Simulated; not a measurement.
Records of electronic-structure calculations.

## Lattice dynamics of SiBi (built on the sites of a database entry of SnSb)

Symmetry: Fm-3m, No. 225, cubic system. The conventional cell has a = 5.795 Å, b = 5.795 Å, c = 5.795 Å, α = 90.00°, β = 90.00°, γ = 90.00°. Nearest to Si lie 6 Bi at 2.90 Å. Bi has 6 Si at 2.90 Å nearest. Farther neighbours are not listed.

```yaml
method: DFT PBE+D4, scalar-relativistic, plane waves, PAW
program: unnamed code
settings_of_one_run: cutoff 420 eV, 12×12×12 k-mesh, 3×3×3 q-mesh, Methfessel-Paxton occupations, smearing width 0.15 eV
cost: 4 runs, 5.1 min in all on 4 threads of Intel Xeon 6975P-C (Granite Rapids), shared host (the runs of this entry)
notes: The structure was built from a prototype and need not be the compound’s stable phase. The program’s warnings: eigensolver not converged, image ties in doubt and vibrations at or below zero. The relaxed cell left the space group of the starting entry, even within 0.1 Å, so it may not be the phase that the entry, or a measurement on it, describes. With no gap, or one that is small against the smearing, the frequencies hang on the k mesh and the smearing, most of all near Kohn anomalies. The phonon runs are without spin polarisation, although the cell has an odd electron count. Spin-orbit coupling is left out, which can matter for the heavy elements here. A phonon run warned that its eigensolver left some bands unconverged in a pass. In the phonons the program treats the change of the C6 weights of the dispersion term with coordination only in part. The starting cell was built on a prototype and not taken from a measurement, so the phase need not exist. These are harmonic frequencies at zero temperature: anharmonic shifts, linewidths and thermal expansion are left out.
space_group_after_relaxation_within_0p01_a: Fm-3m
volume_per_atom: 24.3 Å³
electronic_character: no gap on this mesh
highest_optical_mode_at_the_zone_centre_no_lo_to_term: 143 cm⁻¹
lowest_optical_zone_centre_mode: 143 cm⁻¹
lowest_mode_on_the_q_mesh_acoustic_modes_at_gamma_apart: 30.3 cm⁻¹
highest_frequency_on_the_path_or_at_a_solved_wavevector: 265 cm⁻¹
imaginary_modes_on_the_3x3x3_q_mesh: none
```

No mode is imaginary at the 6 irreducible wavevectors solved, but between them the interpolated path dips to 20.4i cm⁻¹, so stability is not settled. The optical modes at Γ span 143 to 143 cm⁻¹.

**CdH2 (model cell, started as CdI2 type): phonons and vibrational spectra**

It takes space group P-3m1 (No. 164, trigonal). The conventional cell has a = 3.103 Å, b = 3.103 Å, c = 4.416 Å, α = 90.00°, β = 90.00°, γ = 120.00°. Cd has 6 H at 2.07 Å nearest. Nearest to H lie 3 Cd at 2.07 Å. Farther neighbours are not listed.

```
Cd H
1.0
     3.10342    0.00000    0.00000
    -1.55171    2.68764    0.00000
     0.00000    0.00000    4.41551
Cd H
1 2
Direct
  0.00000 0.00000 0.00000
  0.33333 0.66667 0.23319
  0.66667 0.33333 0.76681
```

```yaml
method: DFT PBEsol, scalar-relativistic, plane waves, PAW
program: unnamed code
settings_of_one_run: cutoff 420 eV, 9×9×6 k-mesh, 3×3×2 q-mesh, fixed occupations
cost: 6 runs, 3.4 min in all on 4 threads of Intel Xeon 6975P-C (Granite Rapids), shared host (the runs of this entry)
notes: The structure was built from a prototype and need not be the compound’s stable phase. The program’s warnings: phonon interpolation lacks quadrupole term and vibrations at or below zero. The program warns that the interpolation holds no quadrupole term, so branches close to Γ can be off in this crystal. The starting cell was built on a prototype and not taken from a measurement, so the phase need not exist. With the field response the log warns that the k mesh is coarse for the force constants too, so the frequencies may not be converged. The q mesh stands for a supercell only 8.8 Å across, so branches between the solved wavevectors are rough. These are harmonic frequencies at zero temperature: anharmonic shifts, linewidths and thermal expansion are left out.
space_group_after_relaxation_within_0p01_a: P-3m1
volume_per_atom: 12.3 Å³
gap_on_the_k_mesh: 1.07 eV
highest_optical_mode_at_the_zone_centre_no_lo_to_term: 980 cm⁻¹
top_of_the_zone_centre_spectrum_with_the_field: 980 cm⁻¹
lowest_optical_zone_centre_mode: 345 cm⁻¹
mean_high_frequency_dielectric_constant: 7.68
mean_static_dielectric_constant: 35.7
largest_born_charge_third_of_the_trace: 2.12 e
lowest_mode_on_the_q_mesh_acoustic_modes_at_gamma_apart: -40.3 cm⁻¹
highest_frequency_on_the_path_or_at_a_solved_wavevector: 999 cm⁻¹
imaginary_modes_on_the_3x3x2_q_mesh: yes
```

Modes are clearly imaginary (beyond 10i cm⁻¹) at 2 of the 6 irreducible wavevectors, most at q = (0.333, 0.333, 0) (40.3i cm⁻¹), so this structure is not a minimum of the energy. Without the field, the optical modes at Γ span 345 to 980 cm⁻¹.

[Logs are printed without paths, hosts, clocks, repeated set-up lines and the standing remarks that a program may print on its own settings, such as how far it seeks lower states.]

[Hosts, paths, dates, database ids (printed as entryN), source tags and the programs' standing remarks are cut or masked in the printed files.]
